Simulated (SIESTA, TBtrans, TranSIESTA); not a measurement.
# Transport through 5 atomic layers of Ge(001), Ge-terminated, between Au(100) leads (relaxed at zero bias, lead layers held), part 4 of 5

Aim: how much does the transmission of 5 atomic layers of Ge(001), Ge-terminated, between Au(100) leads (relaxed at zero bias, lead layers held) hang on the level of theory, and what does each level cost? The current runs along the third cell vector; the first and last atoms are layers of the leads.

SIESTA 5.4.2, TranSIESTA 5.4.2 and TBtrans 5.4.2; PBE, numerical atomic orbitals (DZP), PseudoDojo norm-conserving files converted to PSML; other levels are named step by step (the session's first sound run).

So far, transmission at the Fermi level: step 5 (T(E) at 0 V, case PBE, DZP) 0.632; step 7 (LDA PseudoDojo norm-conserving, case functional LDA) 0.651; step 9 (case basis TZP) 0.639.

### Step 10. The junction at zero bias, case two zetas on s and p semicore shells

This step: PBE, numerical atomic orbitals (DZP), PseudoDojo norm-conserving files converted to PSML; open system by non-equilibrium Green functions (TranSIESTA 5.4.2).

Changed here: two zetas on s and p semicore shells. A second zeta on the semicore shells lowers the energy and can shift d bands. The electrode was run again at this level first.

DEV.fdf reads:

```
SystemLabel DEV
NumberOfAtoms 31
NumberOfSpecies 2
%block ChemicalSpeciesLabel
  1 79 Au
  2 32 Ge
%endblock ChemicalSpeciesLabel
LatticeConstant 1.0 Ang
%block LatticeVectors
  4.170000 0.000000 0.000000
  0.000000 4.170000 0.000000
  0.000000 0.000000 33.895206
%endblock LatticeVectors
AtomicCoordinatesFormat Ang
%block AtomicCoordinatesAndAtomicSpecies
  0.000000 0.000000 1.042500 1
  2.085000 2.085000 1.042500 1
  2.085000 0.000000 3.127500 1
  0.000000 2.085000 3.127500 1
  0.000000 0.000000 5.212500 1
  2.085000 2.085000 5.212500 1
  2.085000 0.000000 7.297500 1
  0.000000 2.085000 7.297500 1
  -0.000000 -0.000000 9.309218 1
  2.085000 2.085000 9.289566 1
  2.085000 0.000000 11.233937 1
  -0.000000 2.085000 11.454477 1
  0.000000 0.000000 13.006422 2
  2.085000 -0.000000 14.480482 2
  2.085000 2.085000 15.906889 2
  0.000000 2.085000 17.335949 2
  0.000000 0.000000 18.818758 2
  2.085000 0.000000 20.378970 1
  -0.000000 2.085000 20.611392 1
  0.000000 0.000000 22.548599 1
  2.085000 2.085000 22.572477 1
  2.085000 -0.000000 24.578818 1
  -0.000000 2.085000 24.578402 1
  0.000000 0.000000 26.597706 1
  2.085000 2.085000 26.597706 1
  2.085000 0.000000 28.682706 1
  0.000000 2.085000 28.682706 1
  0.000000 0.000000 30.767706 1
  2.085000 2.085000 30.767706 1
  2.085000 0.000000 32.852706 1
  0.000000 2.085000 32.852706 1
%endblock AtomicCoordinatesAndAtomicSpecies
XC.Functional GGA
XC.Authors PBE
PAO.BasisSize DZP
PAO.EnergyShift 0.01 Ry
PAO.SplitNorm 0.15
Mesh.Cutoff 300 Ry
ElectronicTemperature 300 K
Spin non-polarized
MaxSCFIterations 200
SCF.MustConverge true
SCF.DM.Tolerance 0.002
SCF.H.Tolerance 0.03 eV
TS.SCF.DM.Tolerance 0.0001
TS.SCF.H.Tolerance 2.205e-04 Ry
SCF.Mixer.Method Pulay
SCF.Mixer.Weight 0.05
SCF.Mixer.History 10
WriteMullikenPop 1
%block PAO.Basis
Au 4
  n=5 0 2
    0.0 0.0
  n=6 0 2 P 1
    0.0 0.0
  n=5 1 2
    0.0 0.0
  n=5 2 2
    0.0 0.0
%endblock PAO.Basis
%block kgrid.MonkhorstPack
  6 0 0 0.0
  0 6 0 0.0
  0 0 2 0.0
%endblock kgrid.MonkhorstPack
%block TS.Elecs
  Left
  Right
%endblock TS.Elecs
%block TS.Elec.Left
  HS ELEC.TSHS
  DM-init bulk
  chemical-potential Left
  semi-inf-direction -A3
  electrode-position 1
  bulk true
  Eta 0.0001 eV
  Out-of-core true
  tbt.Out-of-core false
%endblock TS.Elec.Left
%block TS.Elec.Right
  HS ELEC.TSHS
  DM-init bulk
  chemical-potential Right
  semi-inf-direction +A3
  electrode-position end -1
  bulk true
  Eta 0.0001 eV
  Out-of-core true
  tbt.Out-of-core false
%endblock TS.Elec.Right
%block TS.ChemPots
  Left
  Right
%endblock TS.ChemPots
%block TS.ChemPot.Left
  mu V/2
  contour.eq
    begin
      C-Left
      T-Left
    end
%endblock TS.ChemPot.Left
%block TS.Contour.C-Left
  part circle
  from -130.0 eV + V/2 to -10 kT + V/2
  points 40
  method g-legendre
%endblock TS.Contour.C-Left
%block TS.Contour.T-Left
  part tail
  from prev to inf
  points 10
  method g-fermi
%endblock TS.Contour.T-Left
%block TS.ChemPot.Right
  mu -V/2
  contour.eq
    begin
      C-Right
      T-Right
    end
%endblock TS.ChemPot.Right
%block TS.Contour.C-Right
  part circle
  from -130.0 eV - V/2 to -10 kT - V/2
  points 40
  method g-legendre
%endblock TS.Contour.C-Right
%block TS.Contour.T-Right
  part tail
  from prev to inf
  points 10
  method g-fermi
%endblock TS.Contour.T-Right
TS.Elecs.Neglect.Principal true
TS.Contours.Eq.Pole 2.5 eV
%block TS.Contours.nEq
  neq
%endblock TS.Contours.nEq
%block TS.Contour.nEq.neq
  part line
  from -|V|/2 - 5 kT to |V|/2 + 5 kT
  delta 0.02 eV
  method mid-rule
%endblock TS.Contour.nEq.neq
Diag.ParallelOverK true
SaveElectrostaticPotential true
DM.UseSaveDM true
SolutionMethod transiesta
TS.Voltage 0 eV
TS.SCF.dQ.Converge false
TS.Contours.nEq.Eta 0.005 eV
```

On the command line:

```
$ OMP_NUM_THREADS=1 mpirun -n 4 siesta DEV.fdf > semicore.scf0.out
```

Output:

```text
[...]
initatomlists: Number of atoms, orbitals, and projectors:     31   688   740
siesta: k-grid: Number of k-points = 46
ts: Voltage                                         =    0.0000 Volts
Attempting to read DM, EDM from TSDE file... Failed...
Attempting to read DM from file... Failed...
InitMesh: MESH = 48 x 48 x 360 = 829440
[...]
iscf     Eharris(eV)        E_KS(eV)     FreeEng(eV)     dDmax    Ef(eV) dHmax(eV)
[...]
ts-scf:   18  -136576.817905  -136576.740744  -136576.740744  0.000858 -2.201957  0.007623
[...]
ts-scf:   20  -136576.750309  -136576.738903  -136576.738903  0.000114 -2.201957  0.005296
ts-q:   259.129   151.154     0.888   151.154     0.892  0.635E-01
ts-scf:   21  -136576.727935  -136576.733443  -136576.733443  0.000084 -2.201957  0.000483
[...]
SCF Convergence by DM+H criterion
max |DM_out - DM_in|         :     0.0000841016
max |H_out - H_in|      (eV) :     0.0004830350
     Q(TS) - Q(dev)          :     0.0634715521
SCF cycle converged after 21 iterations
Total charge                  [Q]  :    564.06347
Excess charge                [dQ]  :  6.34716E-02
siesta:         Total = -116968.608607
siesta:         Fermi =      -2.201957
Job completed
```

Wall time 12 min (4 MPI ranks of Arm Neoverse V1, shared host); peak memory 1.3 GiB.

The open region is not held to a fixed charge; it ends 0.064 electron over neutrality, which can shift levels.

### Step 11. T(E) at 0 V, case two zetas on s and p semicore shells

This step: PBE, numerical atomic orbitals (DZP), PseudoDojo norm-conserving files converted to PSML; open system by non-equilibrium Green functions (TBtrans 5.4.2).

TBT.fdf reads:

```
TS.Voltage 0 eV
%block TBT.k
  12 0 0 0.0
  0 12 0 0.0
  0 0 1 0.0
%endblock TBT.k
%block TBT.Contour.line
  from -1.02 eV to 1.02 eV
  delta 0.04 eV
  method mid-rule
%endblock TBT.Contour.line
TBT.T.Bulk true
TBT.DOS.Gf true
TBT.T.Eig 0
TBT.Elecs.Eta 0.0001 eV
%include DEV.fdf
```

On the command line:

```
$ OMP_NUM_THREADS=1 mpirun -n 4 tbtrans TBT.fdf > semicore.tbt0.out
```

Output:

```text
[set-up: chosen lines alone; mixer, timer, moment and ruler lines and repeats of a warning are left out throughout]
                           *  WELCOME TO TBtrans  *
reinit: Reading from file TBT.fdf
reinit: System Label: DEV
tbt: Number of transport k-points = 74
tbt: Electronic temperature (reference)             =  300.0000 K
tbt: No applied bias
tbt:           >> Electrodes <<
tbt: >> Left
tbt:   Chemical shift                               =    0.000000 eV
tbt:   Electronic temperature                       =  300.000000 K
[...]
tbt:   Electronic temperature                       =  300.000000 K
tbt:   Electrode self-energy imaginary Eta          =  0.1000E-03 eV
ts:              >> TBtrans contour <<
 Left principal cell is perfect!
 Right principal cell is perfect!
Region (15): [A]-device
  [ 9 -- 23 ]
  [ 1 -- 8 ]
  [ 9 -- 14 ]
  [ 24 -- 31 ]
  [ 17 -- 23 ]
Region (3): [TRI] device region
tbt: [memory] sum of electrode and sparse: 11.202 MB
tbt: Estimated file size of DEV.TBT.nc: 9.958 MB
[...]
Currents (ensure entire Fermi function window):
Left -> Right, V [V] / I [A]:  0.00000     V /  0.00000     A
Left -> Right, V [V] / P [W]:  0.00000     V /  0.00000     W
```

It took 11 min on 4 MPI ranks; peak memory 0.23 GiB.

One spin. The transmission by energy, zero at the Fermi level:

energy (eV), transmission and a bar from the least value:
```
   -1.000      0.554 ####
   -0.920      0.588 ########
   -0.800      0.571 ######
   -0.720      0.517 
   -0.600      0.544 ###
   -0.520      0.583 ########
   -0.440      0.607 ###########
   -0.320      0.640 ##############
   -0.240      0.652 ################
   -0.160      0.610 ###########
   -0.040      0.636 ##############
    0.000      0.634 ##############
    0.040      0.627 #############
    0.160      0.639 ##############
    0.240      0.658 #################
    0.320      0.690 ####################
    0.440      0.682 ###################
    0.520      0.692 #####################
    0.600      0.736 ##########################
    0.720      0.755 ############################
    0.800      0.771 ##############################
    0.840      0.772 ##############################
    0.920      0.769 ##############################
    1.000      0.744 ###########################
```

The conductance is 0.632 G0, within 0.5 % of that of the case PBE, DZP. Per area that is a resistance of 0.00355 Ω µm², or 2.37 fΩ m² once the contact resistance of the lead's 1.905 channels (thermal mean) is taken off.

### Step 12. Self-consistent junction, 0 V, case basis SZP

This step: PBE, numerical atomic orbitals (SZP), PseudoDojo norm-conserving files converted to PSML; open system by non-equilibrium Green functions (TranSIESTA 5.4.2).

Changed here: basis SZP. A smaller basis is cheaper as a rule and a larger one more complete; the conductance shows what that is worth. The electrode was run again at this level first.

DEV.fdf, as its differences from that of step 10:

```diff
@@ -49,3 +49,3 @@
 XC.Authors PBE
-PAO.BasisSize DZP
+PAO.BasisSize SZP
 PAO.EnergyShift 0.01 Ry
@@ -65,13 +65,2 @@
 WriteMullikenPop 1
-%block PAO.Basis
-Au 4
-  n=5 0 2
-    0.0 0.0
-  n=6 0 2 P 1
-    0.0 0.0
-  n=5 1 2
-    0.0 0.0
-  n=5 2 2
-    0.0 0.0
-%endblock PAO.Basis
 %block kgrid.MonkhorstPack
```

On the command line:

```
$ OMP_NUM_THREADS=1 mpirun -n 4 siesta DEV.fdf > szp.scf0.out
```

Output:

```text
[...]
initatomlists: Number of atoms, orbitals, and projectors:     31   408   740
siesta: k-grid: Number of k-points = 46
ts: Voltage                                         =    0.0000 Volts
Attempting to read DM, EDM from TSDE file... Failed...
Attempting to read DM from file... Failed...
InitMesh: MESH = 48 x 48 x 360 = 829440
[...]
iscf     Eharris(eV)        E_KS(eV)     FreeEng(eV)     dDmax    Ef(eV) dHmax(eV)
[...]
ts-scf:   11  -136442.926795  -136442.788988  -136442.788988  0.000735 -2.275220  0.109760
[...]
ts-scf:   13  -136442.743144  -136442.719468  -136442.719468  0.000140 -2.275220  0.001865
ts-q:   258.623   150.564     1.433   150.564     1.430  0.495E-01
ts-scf:   14  -136442.717141  -136442.718322  -136442.718322  0.000008 -2.275220  0.000804
[...]
SCF Convergence by DM+H criterion
max |DM_out - DM_in|         :     0.0000084819
max |H_out - H_in|      (eV) :     0.0008042042
     Q(TS) - Q(dev)          :     0.0494732202
SCF cycle converged after 14 iterations
Total charge                  [Q]  :    564.04947
Excess charge                [dQ]  :  4.94732E-02
siesta:         Total = -116952.816351
siesta:         Fermi =      -2.275220
Job completed
```

The job ended after 2.8 min (4 MPI ranks; peak memory 1.1 GiB).

The open region is not held to a fixed charge; it ends 0.050 electron over neutrality, which can shift levels. The largest force on an atom between the electrode layers and over 3 Å from them is 0.48 eV/Å.

### Step 13. Transmission at zero bias, case basis SZP

This step: PBE, numerical atomic orbitals (SZP), PseudoDojo norm-conserving files converted to PSML; open system by non-equilibrium Green functions (TBtrans 5.4.2).

TBT.fdf is that of step 11.

On the command line:

```
$ OMP_NUM_THREADS=1 mpirun -n 4 tbtrans TBT.fdf > szp.tbt0.out
```

Output:

```text
[set-up: chosen lines alone; mixer, timer, moment and ruler lines and repeats of a warning are left out throughout]
                           *  WELCOME TO TBtrans  *
reinit: Reading from file TBT.fdf
reinit: System Label: DEV
tbt: Number of transport k-points = 74
tbt: Electronic temperature (reference)             =  300.0000 K
tbt: No applied bias
tbt:           >> Electrodes <<
tbt: >> Left
tbt:   Chemical shift                               =    0.000000 eV
tbt:   Electronic temperature                       =  300.000000 K
[...]
tbt:   Electronic temperature                       =  300.000000 K
tbt:   Electrode self-energy imaginary Eta          =  0.1000E-03 eV
ts:              >> TBtrans contour <<
 Left principal cell is perfect!
 Right principal cell is perfect!
Region (15): [A]-device
  [ 9 -- 23 ]
  [ 1 -- 8 ]
  [ 9 -- 14 ]
  [ 24 -- 31 ]
  [ 17 -- 23 ]
Region (3): [TRI] device region
tbt: [memory] sum of electrode and sparse: 5.941 MB
tbt: Estimated file size of DEV.TBT.nc: 5.925 MB
[...]
Currents (ensure entire Fermi function window):
Left -> Right, V [V] / I [A]:  0.00000     V /  0.00000     A
Left -> Right, V [V] / P [W]:  0.00000     V /  0.00000     W
```

Run time: 2.2 min. Hardware: 4 MPI ranks; peak memory 0.2 GiB.

One spin. The transmission by energy, zero at the Fermi level:

| energy (eV) | transmission |
| --- | --- |
| -1.000 | 0.581 |
| -0.960 | 0.572 |
| -0.880 | 0.579 |
| -0.840 | 0.550 |
| -0.800 | 0.516 |
| -0.720 | 0.504 |
| -0.680 | 0.522 |
| -0.640 | 0.539 |
| -0.560 | 0.570 |
| -0.520 | 0.581 |
| -0.440 | 0.608 |
| -0.400 | 0.629 |
| -0.360 | 0.645 |
| -0.320 | 0.649 |
| -0.280 | 0.648 |
| -0.240 | 0.631 |
| -0.200 | 0.621 |
| -0.120 | 0.632 |
| -0.080 | 0.634 |
| -0.040 | 0.632 |
| 0.000 | 0.625 |
| 0.040 | 0.623 |
| 0.080 | 0.626 |
| 0.120 | 0.640 |
| 0.200 | 0.657 |
| 0.240 | 0.672 |
| 0.280 | 0.686 |
| 0.360 | 0.671 |
| 0.400 | 0.666 |
| 0.440 | 0.672 |
| 0.520 | 0.710 |
| 0.560 | 0.710 |
| 0.640 | 0.724 |
| 0.680 | 0.732 |
| 0.720 | 0.734 |
| 0.800 | 0.744 |
| 0.840 | 0.750 |
| 0.880 | 0.753 |
| 0.960 | 0.724 |
| 1.000 | 0.699 |

The conductance is 0.627 G0, 0.51 % under that of the case PBE, DZP. Per area that is a resistance of 0.00358 Ω µm², or 2.39 fΩ m² once the contact resistance of the lead's 1.885 channels (thermal mean) is taken off.

### Step 14. Levels compared

This step: transmission of one junction over levels of basis, functional and code, with cost (SIESTA post-processed).

The levels are set side by side. They share one geometry, unless a row names other leads, so they differ by the settings that each row names.

Times from shared hosts. Ladder, by row:

| level | program | T at E_F, sum over listed spins | conductance (G0) | r.m.s. of T(E) from the first row | core-minutes, all zero-bias steps |
| --- | --- | --- | --- | --- | --- |
| PBE, DZP | TBtrans | 0.632 | 0.6304 | 0 | 58.56 |
| functional LDA | TBtrans | 0.6513 | 0.6506 | 0.01647 | 54.81 |
| basis TZP | TBtrans | 0.6395 | 0.6388 | 0.008687 | 129.1 |
| two zetas on s and p semicore shells | TBtrans | 0.6339 | 0.6321 | 0.005681 | 93.2 |
| basis SZP | TBtrans | 0.6247 | 0.6272 | 0.01885 | 20.24 |

1e-10 stands for smaller values and for energies where a level's lead has no channel. Table of transmission by energy, zero at the Fermi level:

| energy (eV) | PBE, DZP | functional LDA | basis TZP | two zetas on s and p semicore shells | basis SZP |
| --- | --- | --- | --- | --- | --- |
| -1.000 | 0.567 | 0.550 | 0.562 | 0.554 | 0.581 |
| -0.920 | 0.590 | 0.603 | 0.599 | 0.588 | 0.571 |
| -0.840 | 0.576 | 0.588 | 0.577 | 0.576 | 0.550 |
| -0.720 | 0.511 | 0.536 | 0.511 | 0.517 | 0.504 |
| -0.560 | 0.564 | 0.579 | 0.574 | 0.563 | 0.570 |
| -0.440 | 0.603 | 0.622 | 0.616 | 0.607 | 0.608 |
| -0.280 | 0.667 | 0.655 | 0.670 | 0.646 | 0.648 |
| -0.160 | 0.616 | 0.619 | 0.606 | 0.610 | 0.613 |
| 0.000 | 0.632 | 0.651 | 0.639 | 0.634 | 0.625 |
| 0.160 | 0.643 | 0.657 | 0.647 | 0.639 | 0.647 |
| 0.280 | 0.679 | 0.689 | 0.683 | 0.676 | 0.686 |
| 0.440 | 0.689 | 0.695 | 0.691 | 0.682 | 0.672 |
| 0.560 | 0.729 | 0.744 | 0.735 | 0.728 | 0.710 |
| 0.720 | 0.754 | 0.768 | 0.760 | 0.755 | 0.734 |
| 0.800 | 0.770 | 0.780 | 0.773 | 0.771 | 0.744 |
| 0.840 | 0.770 | 0.779 | 0.771 | 0.772 | 0.750 |
| 1.000 | 0.741 | 0.753 | 0.743 | 0.744 | 0.699 |

[end of part 4 of 5]

[Logs are printed without paths, hosts, clocks, repeated set-up lines and the standing remarks that a program may print on its own settings, such as how far it seeks lower states.]

[Hosts, paths, dates, database ids (printed as entryN), source tags and the programs' standing remarks are cut or masked in the printed files.]

[The hand estimate by Mott's formula is printed only where it lies within 25 % of the full integral.]
